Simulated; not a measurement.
# Calculated records

Some values are withheld and marked by numbers in brackets.

**Ni wire along [111], 13 atoms a period: bands along the axis**

The cell holds 13 atoms: 13 Ni. Cell: a = 11.778 Å, b = 11.111 Å, c = 5.801 Å, α = 90.0°, β = 90.0°, γ = 90.0°. Vacuum lies along a and b. The structure's axis is c.

```
method                                                      : DFT PBE, plane waves, PAW; relaxation of a wire's period; PAW set soft_1 (and 1 further level or step)
program                                                     : unnamed code
settings of one run                                         : cutoff 420 eV, 1×1×14 k-mesh, Fermi-Dirac occupations, smearing width 0.05 eV, collinear spin, PAW set soft 1, starting moments on Ni, summing to 10.4 μB
cost                                                        : 2 runs, 5.5 min in all on 4 threads of Intel Xeon Platinum 8488C (Sapphire Rapids), shared host (the runs of this entry)
notes                                                       : The run is spin-polarised, with a total moment of 8.28 μB a cell (absolute 9.66). Values taken over the cell’s volume include its vacuum. No search over magnetic orders was made; another may lie lower.
cell length, PBE                                            : 5.801 Å
absolute moment, PBE                                        : 9.66 μB
ballistic conductance by band crossings, a lower bound, PBE : [1]
```

**Question.** What are the withheld values?

[1] ballistic conductance by band crossings, a lower bound, PBE (Ni wire along [111], 13 atoms a period): 1 G₀. Under PBE the cell's length is 5.80 Å, the absolute moment is 9.66 μB a cell, and the bands cross the Fermi level 2 times between Γ and Z, which gives a perfect wire at least 1 G₀ (opposite crossings within one step of the path cancel in such a count).

[Logs are printed without paths, hosts, clocks, repeated set-up lines and the standing remarks that a program may print on its own settings, such as how far it seeks lower states.]

[Hosts, paths, dates, database ids (printed as entryN), source tags and the programs' standing remarks are cut or masked in the printed files.]
